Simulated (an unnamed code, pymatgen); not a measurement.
## What cell gives these lines?

A single-phase powder gives the lines below with neutrons of λ = 2.52 Å (absorption by B left out). Its formula is ScVB2.

Calculated pattern (pymatgen): kinematic powder neutron diffraction, constant wavelength, bound coherent scattering lengths of natural elements, Lorentz factor 1/(sin² θ cos θ), nuclear scattering alone, no thermal factor. In this Laue class inequivalent planes fall at the same angle; a line is named by one strong member, which may differ between radiations. Listed are all lines between 10° and 150°.

2θ in degrees (relative intensity): 27.817 (30), 54.780 (54), 57.439 (0.6), 57.468 (0.8), 67.411 (100), 74.421 (58), 92.269 (5.4), 92.293 (22), 103.376 (72), 103.426 (54), 110.298 (26), 130.891 (30), 133.879 (0.4), 133.913 (3.1), 133.980 (5.8), 147.910 (100), 148.093 (18)

Q: What are the crystal system, the lattice parameters and the possible space groups?

A cell with hexagonal axes accounts for every line: 1/d² = 4(h² + hk + k²)/(3a²) + l²/c². Least squares over the listed lines gives 4/(3a²) = 0.129266 and 1/c² = 0.004044 Å⁻².

| 2θ (°) | 1/d² obs | hkl | 1/d² calc |
| --- | --- | --- | --- |
| 27.817 | 0.03639 | 003 | 0.03639 |
| 54.780 | 0.13331 | 101 | 0.13331 |
| 57.439 | 0.14544 | 012 | 0.14544 |
| 57.468 | 0.14557 | 006 | 0.14557 |
| 67.411 | 0.19397 | 104 | 0.19397 |
| 74.421 | 0.23036 | 015 | 0.23036 |
| 92.269 | 0.32741 | 107 | 0.32741 |
| 92.293 | 0.32754 | 009 | 0.32754 |
| 103.376 | 0.38780 | 110 | 0.38780 |
| 103.426 | 0.38807 | 018 | 0.38806 |
| 110.298 | 0.42419 | 113 | 0.42419 |
| 130.891 | 0.52111 | 021 | 0.52111 |
| 133.879 | 0.53324 | 202 | 0.53324 |
| 133.913 | 0.53337 | 116 | 0.53337 |
| 133.980 | 0.53364 | 1 0 10 | 0.53364 |
| 147.910 | 0.58176 | 024 | 0.58176 |
| 148.093 | 0.58230 | 0 0 12 | 0.58230 |

Cell: a = 3.2116 Å, c = 15.7257 Å; volume 140.5 Å³.

All indices obey -h+k+l=3n, so the lattice is rhombohedrally centred (R). The space group sets no further condition on zones or rows. Absences alone leave R3, R-3, R32, R3m and R-3m; intensities must choose among them.

In the model, 3 formula units of ScVB2 fill the cell, 11.7 Å³ a site, density 4.17 g/cm³.

Structure used (ScVB2, R-3m (no. 166)):

| site | atom | x | y | z |
| --- | --- | --- | --- | --- |
| 3a | V | 0 | 0 | 0 |
| 3b | Sc | 2/3 | 1/3 | 5/6 |
| 6c | B | 1/3 | 2/3 | 0.9322 |

The structure is made up (other elements in a known structure type) and was relaxed with DFT (PBEsol) in that symmetry; it need not be stable.

Wall times of the underlying runs (ScVB2), all on 4 threads of Arm Neoverse N1, shared host:

| program | run | level | atoms | k-mesh | cutoff | wall time |
| --- | --- | --- | --- | --- | --- | --- |
| pymatgen | neutron powder pattern | – | – | – | – | 1.9 s |
| unnamed code | cell relaxation | PBEsol, spin-polarised | 4 | 10×10×10 | 420 eV | 52 s |

[A formula made up here can match a known compound.]
